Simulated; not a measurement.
# Ionisation potential and electron affinity of BiTeBr (2H monolayer (Janus))

Aim: where the band edges of BiTeBr (2H monolayer (Janus)) lie below the vacuum, level by level.

Program: an electronic-structure code. Level of theory: density functionals and G0W0, plane waves, PAW, Coulomb interaction cut off across the vacuum. Results are calculated unless marked as measured.

## Step 1: The starting structure

The cell holds 3 atoms: 1 Bi, 1 Te and 1 Br. Its edges and angles: a = 4.228 Å, b = 4.228 Å, c = 30.900 Å, α = 90.0°, β = 90.0°, γ = 120.0°. Vacuum lies along c.

The structure was relaxed with PBE. The runs that relaxed it are not among those shown. Spin-orbit coupling is left out unless a step names it. The default PAW set here is soft_2. Its files were made with PBE. The Coulomb interaction is cut off across the vacuum.

## Step 2: PBE, 6×6×1 mesh

The cheap functional maps the bands first; the places of the edges decide which points the dearer methods must see.

This step: DFT, PBE, plane waves, PAW.

input.yaml

```yaml
crystal:
  lattice:
    - [4.2283714997, 0.0, 0.0]
    - [-2.1141857498, 3.6618771354, 0.0]
    - [0.0, 0.0, 30.9]
  atoms:
    - { symbol: Bi, position: [0.3333333333, 0.6666666667, 0.5025204869] }
    - { symbol: Te, position: [0.6666666667, 0.3333333333, 0.5623106309] }
    - { symbol: Br, position: [0.6666666667, 0.3333333333, 0.4376893691] }
  periodic: [true, true, false]
kpoints:
  mp_grid: { grid: [6, 6, 1] }
  band_path:
    path:
      - [0, 0, 0]
      - [0.5, 0, 0]
      - [0.3333333333333, 0.3333333333333, 0]
      - [0, 0, 0]
    npoints: 10
hamiltonian:
  xc: pbe
scf:
  occupations: { method: fermi_dirac, width: 0.02 }
  n_extra_bands: 5
output:
  eigenvalues: true
  forces: true
  stress: true
  write_density: true
  write_potential: true
  elf: true
  volumetric_format: npy
```

The run is started by

```bash
$ dft run input.yaml --threads 8 --pin off --max-ram 13824MiB --backend cpu --events-out ev --progress --plain --runs-dir out
```

Numbers of over 12 decimals in the logs are rounded to 6 here.

The log of the run:

```text
scf.n_extra_bands = 5 over 19 filled bands (N_el = 38.0): the run solves 24 bands
Engine: dft, aarch64-unknown-linux-gnu
Pseudopotentials: kind: paw
Pseudopotential: Bi, paw, valence charge 15, recommended cutoff 420 eV (normal), Bi.paw
Pseudopotential: Te, paw, valence charge 16, recommended cutoff 420 eV (normal), Te.paw
Pseudopotential: Br, paw, valence charge 7, recommended cutoff 420 eV (normal), Br.paw
Functional definition: PBE
  parameter kappa = 0.804
  parameter beta = 0.066725
  exchange = pbe_x(kappa = kappa, mu = beta*pi^2/3)
  correlation = pbe_c(beta = beta)
Crystal: 3 atoms, lattice volume = 478.449 Å³
Basis set: ecut = 420 eV, 9301 PW (Γ), exchange–correlation on 60×60×432 points (8 copies of the dense FFT grid, shifted against one another)
Bands: 24, of which v1, the nominal top of the filled ones, is band 19 counted from 1 (18 counted from 0)
Symmetry: 6 space group operations
Space group: P3m1 (ITA 156), of the structure as read, at distance tolerance 7.8e-5 Å
k-points: 7 of 36 (time reversal used)
Non-local potential: Bi, projectors of the file, l = 0: 2, l = 1: 2, l = 2: 2, l = 3: 2
Non-local potential: Te, projectors of the file, l = 0: 2, l = 1: 2, l = 2: 2, l = 3: 2
Non-local potential: Br, projectors of the file, l = 0: 2, l = 1: 2, l = 2: 2
PAW form: soft (Blöchl's): semilocal exchange-correlation on the pseudo side does not see the compensation charge
PAW one-centre angular grid: Bi, 590 points (default); XC on 64 Gauss nodes
PAW one-centre angular grid: Te, 590 points (default); XC on 64 Gauss nodes
PAW one-centre angular grid: Br, 110 points (default); XC on 64 Gauss nodes
Initial density: superposition of atomic densities (neutral atoms: chi_scale 0, normalization atom), corrected by the library's trained network
Initial wavefunctions: pseudopotential atomic-orbital guess
Functional: x = pbe(κ = 0.804, μ = 0.219515), c = pbe(β = 0.066725)
SCF iter   1: F=—  HF=-22160.835605 eV  |F-HF|=—  |Δ(HF+E_count)|=         —  Δρ=1.27e-3  dr2=1.03e-1  ethr=1.77e-3  ⟨swp⟩=17.1  Hψ=1415  notcnv=0
preconditioner: auto → Resta (q_TF=auto, 1.789 Å⁻¹)  ε∞=1.6  [insulator: Δε(μ)=1.874 eV  Ē_g=9.007 eV  σ=0.020 eV  W_gap=1.00  n_scr=46 (ndim 8)  ℏωp=7.2 eV  f_vac=0.751  D(μ)=0.00/eV (n_scr^D=0)  ε∞_Penn≈1.6  vacuum switching on, ρ_ref=5.9e-3 e/Å³]
SCF iter   2: F=—  HF=-22160.899552 eV  |F-HF|=—  |Δ(HF+E_count)|=   6.39e-2  Δρ=3.56e-3  dr2=8.81e-1  ethr=2.72e-4  ⟨swp⟩=5.3  Hψ=441  notcnv=0  defer=7  recentre
SCF iter   3: F=—  HF=-22160.829213 eV  |F-HF|=—  |Δ(HF+E_count)|=   7.03e-2  Δρ=5.50e-4  dr2=4.85e-3  ethr=2.72e-4  ⟨swp⟩=4.3  Hψ=254  notcnv=0  defer=7
SCF iter   4: F=—  HF=-22160.831160 eV  |F-HF|=—  |Δ(HF+E_count)|=   1.95e-3  Δρ=3.09e-4  dr2=1.77e-3  ethr=1.28e-5  ⟨swp⟩=5.6  Hψ=479  notcnv=0  defer=7
SCF iter   5: F=—  HF=-22160.831157 eV  |F-HF|=—  |Δ(HF+E_count)|=   2.96e-6  Δρ=1.41e-4  dr2=1.17e-4  ethr=4.66e-6  ⟨swp⟩=3.0  Hψ=224  notcnv=0  defer=7
SCF iter   6: F=—  HF=-22160.831232 eV  |F-HF|=—  |Δ(HF+E_count)|=   7.48e-5  Δρ=2.61e-5  dr2=7.60e-6  ethr=3.09e-7  ⟨swp⟩=3.0  Hψ=389  notcnv=0  defer=7
SCF iter   7: F=—  HF=-22160.831161 eV  |F-HF|=—  |Δ(HF+E_count)|=   7.12e-5  Δρ=1.05e-5  dr2=1.26e-6  ethr=2.00e-8  ⟨swp⟩=3.0  Hψ=342  notcnv=0  defer=7
SCF iter   8: F=-22160.831161 eV  HF=-22160.831161 eV  |F-HF|=5.57e-9  |Δ(HF+E_count)|=   7.25e-9  Δρ=2.81e-6  dr2=8.14e-8  ethr=2.63e-10  ⟨swp⟩=25.4  Hψ=2074  notcnv=0
SCF 1 converged in 8 iterations: F = -22160.831161 eV  dr2 = 8.14e-8
[...]
NSCF: frozen V_eff on 31 k-points
WARN: The output density's exchange-correlation potential varies sharply where the density is thin. Do not read a vacuum level from v_tot or v_xc, or from such a field of the output density. On a cell that repeats whose density bears no net charge and no dipole along the vacuum's axis use v_es (v_loc + v_h of the components); under efield.dipole_correction with no amplitude use v_es + v_field, which holds any externa [...]
SCF converged after 8 iterations
Free energy (F): -22160.831161 eV
Harris-Foulkes:  -22160.831161 eV  (|F-HF|=5.57e-9)
Internal energy: -22160.831161 eV  (E = F + TS)
E sigma→0 (E₀):  -22160.831161 eV
Fermi energy:    -5.318523 eV
--- Per-component energies (eV) ---
  E_band       = -905.969867
  E_kinetic    = 613.022423
  E_local      = -53806.905822  (includes V_loc(G=0)·N_el)
  E_nonlocal   = 321.407926
  E_hartree    = 26497.194890
  E_xc         = -539.231927
  E_vxc        = -350.509621  (∫ρ·V_xc dr)
  E_paw        = -17571.658430  (= ΣΔE_a)
  E_vpaw       = -677.390937  (= ΣTr[D̂ρ^β])
  E_aug_tail   = -0.000631  (compensation charges beyond the density's cutoff)
  E_ewald      = 22325.340409
  E_smearing   = -0.000000  (= −TS)
  E_closure    = 0.000000  (closes the sum)
  Σ components = -22160.831161   (vs F -22160.831161, Δ=0.00e0)
--- Forces (eV/Å), atoms counted from 1 ---
  atom   1  Bi     0.00000000     0.00000000    -0.00613208
  atom   2  Te    -0.00000000    -0.00000000     0.00436199
  atom   3  Br    -0.00000000    -0.00000000     0.00173313
  max |Σ_I F_I| component: 3.70e-5 eV/Å
--- 2D stress c σ (N/m, compression-positive) ---
        0.007510      -0.000000       0.000000
       -0.000000       0.007510       0.000000
        0.000000       0.000000       0.000000
  P = ½ c Tr σ = 0.0075 N/m
--- Band table (eV; the first three rows and the last of 7) ---
  k-point 0: bands = [... 15 lower, -7.3929, -6.9202, -6.2479, -6.2479, -4.0036, -3.7694, -3.7694, -1.1000, ... 1 higher]
  k-point 1: bands = [... 15 lower, -7.6350, -7.0849, -6.5112, -6.4435, -4.1673, -3.4178, -3.1017, -0.8055, ... 1 higher]
  k-point 2: bands = [... 15 lower, -8.0804, -7.2167, -6.8371, -6.8095, -4.2413, -3.0929, -3.0381, -0.3314, ... 1 higher]
  k-point 6: bands = [... 15 lower, -9.0841, -7.9281, -6.8786, -6.7133, -4.3891, -2.4791, -2.4637, 1.0645, ... 1 higher]
```

Wall time 3.3 s (8 threads of Arm Neoverse V2, shared host); peak memory 0.99 GiB.

This step gave:

| Property | Result |
| --- | --- |
| filled bands | 19 |
| gap | 1.859 eV |
| valence top at | Γ |
| conduction bottom at | K |
| least direct gap | 2.244 eV |
| cell height | 30.90 Å |
| thickness between outer atoms | 3.851 Å |
| ionisation potential (top face) | 5.646 eV |
| electron affinity (top face) | 3.787 eV |

The gap is indirect, with the least direct gap 0.39 eV higher.

Planar mean of the electrostatic potential energy against height above the sheet's middle:

| height above the sheet's middle (Å) | planar mean of the electrostatic potential energy (eV) |
| --- | --- |
| -8.5 | 0.602 |
| -8.0 | 0.602 |
| -7.5 | 0.602 |
| -7.0 | 0.602 |
| -6.5 | 0.602 |
| -6.0 | 0.602 |
| -5.5 | 0.601 |
| -5.0 | 0.599 |
| -4.5 | 0.591 |
| -4.0 | 0.550 |
| -3.5 | 0.346 |
| -3.0 | -0.601 |
| -2.5 | -5.53 |
| -2.0 | -11.0 |
| -1.5 | -8.95 |
| -1.0 | -5.18 |
| -0.5 | -10.8 |
| 0.0 | -17.4 |
| 0.5 | -14.1 |
| 1.0 | -8.58 |
| 1.5 | -7.01 |
| 2.0 | -4.15 |
| 2.5 | -6.25 |
| 3.0 | -2.99 |
| 3.5 | -1.20 |
| 4.0 | -0.749 |
| 4.5 | -0.639 |
| 5.0 | -0.611 |
| 5.5 | -0.604 |
| 6.0 | -0.602 |
| 6.5 | -0.602 |
| 7.0 | -0.602 |
| 7.5 | -0.602 |
| 8.0 | -0.602 |
| 8.5 | -0.602 |

## Step 3: HSE06, 3×3×1 mesh

The screened hybrid is the usual rung above semilocal functionals: a quarter of exact exchange, cut off beyond a few ångström.

This step: DFT, HSE06, plane waves, PAW.

input.yaml

```yaml
crystal:
  lattice:
    - [4.2283714997, 0.0, 0.0]
    - [-2.1141857498, 3.6618771354, 0.0]
    - [0.0, 0.0, 30.9]
  atoms:
    - { symbol: Bi, position: [0.3333333333, 0.6666666667, 0.5025204869] }
    - { symbol: Te, position: [0.6666666667, 0.3333333333, 0.5623106309] }
    - { symbol: Br, position: [0.6666666667, 0.3333333333, 0.4376893691] }
  periodic: [true, true, false]
kpoints:
  mp_grid: { grid: [3, 3, 1] }
  band_path:
    path: [[0.0, 0.0, 0.0], [0.5, 0.0, 0.0], [0.3333333333, 0.3333333333, 0.0]]
    npoints: 1
hamiltonian:
  xc: hse06
scf:
  occupations: { method: fixed }
  n_extra_bands: 5
  convergence: { dr2_threshold: 1.0e-10 }
output:
  eigenvalues: true
```

The log of the run:

```text
[...]
davidson cushion auto → on  (no smearing: the cushion is to keep the highest requested band from converging to the state above it; pin scf.eigensolver.cushion to override)
Crystal: 3 atoms, lattice volume = 478.449 Å³
Basis set: ecut = 420 eV, 9301 PW (Γ)
Bands: 24, of which v1, the nominal top of the filled ones, is band 19 counted from 1 (18 counted from 0)
Symmetry: 6 space group operations
[...]
k-points: 3 of 9 (time reversal used)
[...]
SCF iter   1: F=—  HF=-22160.771368 eV  |F-HF|=—  |Δ(HF+E_count)|=         —  Δρ=2.13e-3  dr2=2.37e-1  ethr=1.77e-3  ⟨swp⟩=19.0  Hψ=384  notcnv=0
[...]
SCF iter   5: F=-22160.753763 eV  HF=-22160.753445 eV  |F-HF|=3.18e-4  |Δ(HF+E_count)|=   1.04e-3  Δρ=1.92e-4  dr2=2.54e-4  ethr=2.80e-6  ⟨swp⟩=4.7  Hψ=201  notcnv=0  defer=6
SCF 1 stopped early in 5 iterations: F = -22160.753763 eV  dr2 = 2.54e-4
[...]
SCF 3 converged in 9 iterations: F = -22170.686802 eV  dr2 = 5.56e-12
hybrid outer 2: dexx = +4.704e-7 eV, tail = 1.06e-8 eV, Δε = 3.58e-3 eV (about 7.82e-5 eV left of the loop's levels)
NSCF: frozen V_eff on 3 k-points
hybrid SCF converged: 2 outer / 16 inner (+5 warm-up), last move |dexx| = 4.70e-7 eV, tail = 1.06e-8 eV
Stability not checked: this state was not tested for a lower state beside it, because the functional holds exact exchange (a hybrid, or Hartree-Fock), whose exchange loop this test does not read (fock_operator; see scf.lower_state_search)
Free energy (F): -22170.686802 eV
Frozen-core exchange: fock
[...]
Internal energy: -22170.686802 eV  (E = F + TS)
E sigma→0 (E₀):  -22170.686802 eV
Fermi energy:    -6.770159 eV
[...]
--- Band table (eV) ---
  k-point 0: bands = [... 15 lower, -8.1874, -7.4017, -6.7702, -6.7702, -3.8119, -3.6535, -3.6535, -1.0195, ... 1 higher]
  k-point 1: bands = [... 15 lower, -8.8727, -7.8913, -7.4682, -7.3579, -4.1580, -2.9089, -2.8347, -0.1661, ... 1 higher]
  k-point 2: bands = [... 15 lower, -9.9366, -8.6977, -7.4459, -7.3542, -4.3167, -2.2464, -2.1847, 1.3591, ... 1 higher]
  the weakly bound empty levels are not read free of the cell's end (exact_exchange)
```

The job ended after 20 s (8 threads; peak memory 1.4 GiB; 2 min of CPU time).

Numbers from this step:

| Item | Value |
| --- | --- |
| gap | 2.453 eV |
| valence top at | Γ |
| conduction bottom at | K |
| least direct gap | 2.958 eV |
| cell height | 30.90 Å |
| thickness between outer atoms | 3.851 Å |
| ionisation potential (top face) | 6.137 eV |
| electron affinity (top face) | 3.684 eV |
| exact-exchange fraction | 0.25 |

The gap stands +0.59 eV against PBE.

## Step 4: PBE0, 3×3×1 mesh

PBE0 differs from HSE06 by long-range exchange, so the pair shows what that tail is worth.

This step: DFT, PBE0, plane waves, PAW.

input.yaml, as its differences from that of step 3:

```diff
@@ -16,3 +16,3 @@
 hamiltonian:
-  xc: hse06
+  xc: pbe0
 scf:
@@ -20,4 +20,7 @@
   n_extra_bands: 5
-  convergence: { dr2_threshold: 1.0e-10 }
 output:
   eigenvalues: true
+  write_density: true
+  write_potential: true
+  elf: true
+  volumetric_format: npy
```

The log of the run:

```text
[...]
Crystal: 3 atoms, lattice volume = 478.449 Å³
Basis set: ecut = 420 eV, 9301 PW (Γ)
Bands: 24, of which v1, the nominal top of the filled ones, is band 19 counted from 1 (18 counted from 0)
Symmetry: 6 space group operations
[...]
k-points: 3 of 9 (time reversal used)
[...]
SCF iter   1: F=—  HF=-22160.771033 eV  |F-HF|=—  |Δ(HF+E_count)|=         —  Δρ=2.11e-3  dr2=2.35e-1  ethr=1.77e-3  ⟨swp⟩=19.0  Hψ=384  notcnv=0
[...]
Internal energy: -22166.633283 eV  (E = F + TS)
E sigma→0 (E₀):  -22166.633283 eV
Fermi energy:    -7.130806 eV
[...]
--- Band table (eV) ---
  k-point 0: bands = [... 15 lower, -8.5662, -7.7532, -7.1308, -7.1308, -3.4851, -3.3268, -3.3268, -0.8122, ... 1 higher]
  k-point 1: bands = [... 15 lower, -9.2646, -8.2612, -7.8352, -7.7163, -3.8370, -2.5671, -2.4953, 0.1159, ... 1 higher]
  k-point 2: bands = [... 15 lower, -10.3402, -9.0767, -7.7987, -7.7210, -3.9911, -1.9005, -1.8354, 1.7020, ... 1 higher]
  the weakly bound empty levels are not read free of the cell's end (exact_exchange)
[key lines of the parts left out:]
Free energy (F): -22166.633283 eV
```

Run time: 19 s. Hardware: 8 threads; peak memory 1.3 GiB.

Numbers from this step:

* gap: 3.140 eV
* valence top at: Γ
* conduction bottom at: K
* least direct gap: 3.646 eV
* ionisation potential (top face): 6.491 eV
* electron affinity (top face): 3.351 eV

The gap stands +1.28 eV against PBE.

## Step 5: G0W0@PBE, 123 bands, 6×6×1 mesh

G0W0 replaces the xc potential by the self-energy, built once from these orbitals. Only a window of levels is corrected, while the sums run over the empty bands that the input names.

This step: G0W0 on PBE, plane waves, PAW.

input.yaml

```yaml
crystal:
  lattice:
    - [4.2283714997, 0.0, 0.0]
    - [-2.1141857498, 3.6618771354, 0.0]
    - [0.0, 0.0, 30.9]
  atoms:
    - { symbol: Bi, position: [0.3333333333, 0.6666666667, 0.5025204869] }
    - { symbol: Te, position: [0.6666666667, 0.3333333333, 0.5623106309] }
    - { symbol: Br, position: [0.6666666667, 0.3333333333, 0.4376893691] }
  periodic: [true, true, false]
kpoints:
  mp_grid: { grid: [6, 6, 1] }
hamiltonian:
  xc: pbe
scf:
  occupations: { method: fixed }
gw:
  n_empty_bands: 104
  ecut_chi: 21.0
  qp_bands: [v2, c2]
  qp_kpoints: band_edges
  screening: { model: contour_deformation }
```

The log of the run:

```text
[...]
Crystal: 3 atoms, lattice volume = 478.449 Å³
Basis set: ecut = 420 eV, 9301 PW (Γ)
Bands: 23, of which v1, the nominal top of the filled ones, is band 19 counted from 1 (18 counted from 0)
Symmetry: 6 space group operations
[...]
k-points: 7 of 36 (time reversal used)
[...]
1    21     -3.4180   -10.1637    -2.6869   -13.8483  0.7363    -2.3730    -2.4202  root
[...]
6    18     -6.8787   -16.8791     2.1824   -14.5526  0.7119    -7.0237    -7.0229  root
     6    19     -6.7134   -17.3522     2.5278   -14.6422  0.7063    -6.8969    -6.8956  root
     6    20     -4.3892    -9.0938    -2.3539   -12.2113  0.7473    -3.6068    -3.6257  root
     6    21     -2.4793    -9.9892    -2.9418   -13.9203  0.7198    -1.4323    -1.4899  root
[key lines of the parts left out:]
SCF converged after 9 iterations
Free energy (F): -22160.831266 eV
Fermi energy:    -6.248097 eV
```

It took 16 s on 8 threads; peak memory 2.1 GiB.

Numbers from this step:

```
bands summed                                 : 123
plane waves in the screening matrix          : 113
G0W0 gap on the mesh                         : 2.597 eV
k of the valence top                         : 0, 0, 0
k of the conduction bottom                   : 0.3333, 0.3333, 0
starting gap on the mesh                     : 1.859 eV
least direct G0W0 gap on the computed points : 3.108 eV
```

The gap on the mesh goes from 1.86 eV to 2.60 eV, a correction of +0.74 eV. Between the two edge states, bare exchange in place of the xc potential would open the gap by 4.81 eV, and correlation takes back 4.07 eV.

(Part 1 of 2 ends here.)

[Paths, hosts, dates, memory and timing lines, banners, echoed tables and standing remarks are left out of the program output.]

[Logs are printed without paths, hosts, clocks, repeated set-up lines and the standing remarks that a program may print on its own settings, such as how far it seeks lower states.]

[Runs of the session that timed out or met a known fault of the program may be left out.]

[Cells called generated may have been cut or substituted from an entry of the Crystallography Open Database or the Materials Project.]

[Hosts, paths, dates, database ids (printed as entryN), source tags and the programs' standing remarks are cut or masked in the printed files.]
